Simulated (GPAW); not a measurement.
# CO in line between two K chains: transmission at several levels, part 2 of 2

Aim: T(E), conductance and thermopower of CO in line between two K chains, and what cheaper settings cost in accuracy.

GPAW 26.7.0; GPAW LCAO, PAW setups; Landauer transmission from Green's functions with principal layers (ASE), zero bias.

So far, transmission at the Fermi level (one spin): step 2 (GPAW, dzp, PBE, GPAW) 3.6e-6; step 3 (basis szp(dzp), PBE, GPAW) 0.00615; step 4 (basis sz(dzp), PBE, GPAW) 0.0101; step 5 (LDA) 4.1e-4.

### 9. Functional RPBE, basis sz(dzp), density threshold 0.001: xc = "RPBE", basis = "sz(dzp)" and conv = 0.001

The functional moves levels against the Fermi level. A smaller basis is cheaper in every inversion. The Hamiltonian is taken from the last density. The density threshold is one of the tests that end the cycle; the energy must settle too, so a loose value may not be the test that decides.

File run.py:

```python
import json
import numpy as np
from ase import Atoms
from ase.transport.calculators import TransportCalculator
from gpaw import GPAW, FermiDirac
from gpaw.lcao.tools import get_lcao_hamiltonian
from scipy.linalg import eigh

# The junction with lead layers at both ends, along the third cell vector
device = Atoms(
    ['K', 'K', 'K', 'K', 'K', 'C', 'O', 'K', 'K', 'K', 'K', 'K'],
    positions=[
        [4.50000, 4.50000, 2.05000],
        [4.50000, 4.50000, 6.15000],
        [4.50000, 4.50000, 10.25000],
        [4.50000, 4.50000, 14.35000],
        [4.50000, 4.50000, 18.45000],
        [4.50000, 4.50000, 20.98430],
        [4.50000, 4.50000, 22.14430],
        [4.50000, 4.50000, 24.56850],
        [4.50000, 4.50000, 28.66850],
        [4.50000, 4.50000, 32.76850],
        [4.50000, 4.50000, 36.86850],
        [4.50000, 4.50000, 40.96850]],
    cell=[[9.0, 0.0, 0.0], [0.0, 9.0, 0.0], [0.0, 0.0, 43.0185]],
    pbc=True)

# One principal layer of the lead: the first 3 atoms of the device
lead = Atoms(
    ['K', 'K', 'K'],
    positions=[
        [4.50000, 4.50000, 2.05000],
        [4.50000, 4.50000, 6.15000],
        [4.50000, 4.50000, 10.25000]],
    cell=[[9.0, 0.0, 0.0], [0.0, 9.0, 0.0], [0.0, 0.0, 12.3]],
    pbc=True)

settings = dict(mode='lcao', basis='sz(dzp)', xc='RPBE', h=0.18,
                occupations=FermiDirac(0.1), maxiter=250,
                mixer=dict(beta=0.1, nmaxold=8, weight=100.0),
                convergence=dict(density=0.001))
energies = np.arange(-2, 2 + 1e-9, 0.05)
eta = 0.0001
n1, n2 = 1, 1
# k and -k transmit alike, so half of the mesh across the current serves
mesh = [(i, j) for i in range(n1) for j in range(n2) if (i, j) <= (-i % n1, -j % n2)]
weights = np.array([1 if (i, j) == (-i % n1, -j % n2) else 2 for i, j in mesh]) / (n1 * n2)

# [... helper functions left out ...]
fermi_lead = ground_state(lead, (1, 1, 9), 'lead.txt')
fermi_device = ground_state(device, (1, 1, 2), 'device.txt')
# [... loop over the mesh left out, but for ...]
        # Shift the lead onto the potential of the device's first layer
        shift = ((H[:, 0, 0] - H0[:, 0, 0]) / S0[0, 0]).real.mean()
# [...]
kT = 8.617333e-5 * 300
bias = [0.1, 0.2, 0.5, 1.0, 1.5, 2.0]
# [... integrals and printing left out ...]
```

On the command line:

```
> OMP_NUM_THREADS=1 OPENBLAS_NUM_THREADS=1 python run.py
```

The program printed:

```text
basis functions: device 88, principal layer 24
Fermi level: lead -1.5678 eV, device -1.4638 eV; lead shifted by 0.0009 eV
largest coupling past the next layer 3.36e-07 eV, largest misfit of the first layer 0.056 eV
  E-E_F (eV)   T (one spin)  [channel counts left out]
    -2.000    1.6186e-16
    -1.950    1.7143e-16
    -1.900    1.8159e-16
    -1.850    1.9236e-16
    -1.800    2.0379e-16
    -1.750    2.1592e-16
    -1.700    2.2879e-16
    -1.650    2.4243e-16
    -1.600    2.5689e-16
    -1.550    2.7220e-16
    -1.500    2.8836e-16
    -1.450    3.0537e-16
    -1.400    3.2316e-16
    -1.350    3.4160e-16
    -1.300    3.6039e-16
    -1.250    3.7904e-16
[...]
1.650    3.7401e-01
     1.700    4.1949e-01
     1.750    4.7404e-01
     1.800    5.1696e-01
     1.850    5.4385e-01
     1.900    5.5046e-01
     1.950    5.5308e-01
     2.000    5.5570e-01
conductance at 300 K: 0.0096432 G0 a cell; thermopower 16.02 uV/K
current from the zero-bias T(E) at 0.1 V: 0.074698 uA
current from the zero-bias T(E) at 0.2 V: 0.14928 uA
current from the zero-bias T(E) at 0.5 V: 0.37116 uA
current from the zero-bias T(E) at 1.0 V: 0.73408 uA
current from the zero-bias T(E) at 1.5 V: 0.87209 uA
current from the zero-bias T(E) at 2.0 V: 0.88583 uA
```

Wall time 63 s (1 thread of Arm Neoverse V2, shared host); peak memory 1.9 GiB.

This step gave:

* conductance: 0.009643 G₀
* thermopower: 16.02 μV/K
* largest coupling past the next principal layer: 3.36e-7 eV
* largest misfit of the first principal layer: 0.05596 eV
* shift that aligns the lead: 8.55e-4 eV
* basis functions of the junction: 88
* basis functions of a principal layer: 24
* transmission at the Fermi level (one spin): 0.009660

One spin. The transmission, zone mean by energy, zero at the Fermi level:

| energy (eV) | transmission, zone mean |
| --- | --- |
| -2.00 | 0 |
| -1.85 | 0 |
| -1.70 | 0 |
| -1.60 | 0 |
| -1.45 | 0 |
| -1.30 | 0 |
| -1.15 | 0 |
| -1.05 | 0 |
| -0.90 | 0 |
| -0.75 | 0 |
| -0.60 | 0.00510 |
| -0.50 | 0.0160 |
| -0.35 | 0.0149 |
| -0.20 | 0.0133 |
| -0.05 | 0.0107 |
| 0.00 | 0.00966 |
| 0.05 | 0.00857 |
| 0.20 | 0.00576 |
| 0.35 | 0.00393 |
| 0.50 | 0.00275 |
| 0.60 | 0.00214 |
| 0.75 | 0.00130 |
| 0.90 | 5.6e-4 |
| 1.05 | 8.2e-5 |
| 1.15 | 3.2e-6 |
| 1.30 | 3.4e-4 |
| 1.45 | 8.3e-4 |
| 1.60 | 0.366 |
| 1.70 | 0.419 |
| 1.85 | 0.544 |
| 2.00 | 0.556 |

Not self-consistent under bias; the bias window is split evenly. Current through one cell, from the zero-bias transmission against bias:

| bias (V) | current through one cell, from the zero-bias transmission (μA) |
| --- | --- |
| 0.100 | 0.0747 |
| 0.200 | 0.149 |
| 0.500 | 0.371 |
| 1.000 | 0.734 |
| 1.500 | 0.872 |
| 2.000 | 0.886 |

Table of transmission of the three most open eigenchannels by energy, zero at the Fermi level:

| energy (eV) | channel 1 | channel 2 | channel 3 |
| --- | --- | --- | --- |
| -0.800 | 0 | 0 | 0 |
| -0.600 | 0.00510 | 0 | 0 |
| -0.400 | 0.0154 | 0 | 0 |
| -0.200 | 0.0133 | 0 | 0 |
| 0.000 | 0.00966 | 0 | 0 |
| 0.200 | 0.00576 | 0 | 0 |
| 0.400 | 0.00349 | 0 | 0 |
| 0.600 | 0.00214 | 0 | 0 |
| 0.800 | 0.00104 | 0 | 0 |
| 1.000 | 2.0e-4 | 0 | 0 |
| 1.200 | 5.5e-5 | 0 | 0 |
| 1.400 | 7.4e-4 | 0 | 0 |
| 1.600 | 0.183 | 0.183 | 4.4e-10 |
| 1.800 | 0.258 | 0.258 | 8.8e-9 |
| 2.000 | 0.278 | 0.278 | 3.5e-6 |

The conductance, 0.00964 G₀, lies a factor of 374 above that of the dzp run.

### 10. Outcome

| Property | Result |
| --- | --- |
| conductance | 2.6e-5 G₀ |
| transmission at the Fermi level, mean of the spins | 3.6e-6 |

In words: In the dzp basis the junction conducts 2.6e-5 G₀ at 300 K, with T = 3.6e-6 a spin at the Fermi level; no smaller basis tried comes within 10 % of that conductance. The conductance differs from T at the Fermi level because it averages T(E) over the thermal window, about 0.09 eV wide, in which T changes. The junction is in the tunnelling regime at the Fermi level. Measured against the first run (dzp), the nearest curve is that of szp (r.m.s. 0.033) and the farthest that of sz (0.048). Over the compared runs wall time goes from 74 s (sz) to 227 s (dzp), on a shared host. The geometry was built from estimated bond lengths and not relaxed, so the numbers describe this model structure. Energies count from the junction cell's Fermi level; in the run with T = 3.6e-6 there, the aligned lead's own level lies at -0.0069 eV, where T interpolates to 4.1e-6; the finite cell leaves the answer open by at least that much. An evenly spaced straight chain is an idealisation: free chains tend to dimerise, zigzag or, where a band edge lies near the Fermi level, turn magnetic. The currents use the zero-bias T(E) throughout, which holds only while the bias is small against the distance to the nearest feature. Within about eight thermal energies of the Fermi level ln T(E) bends sharply from one computed energy to the next, or the lead's channel count changes, so the thermal averages, above all the thermopower, rest on an interpolation that may be rough.

[Logs are printed without paths, hosts, clocks, repeated set-up lines and the standing remarks that a program may print on its own settings, such as how far it seeks lower states.]

[Hosts, paths, dates, database ids (printed as entryN), source tags and the programs' standing remarks are cut or masked in the printed files.]
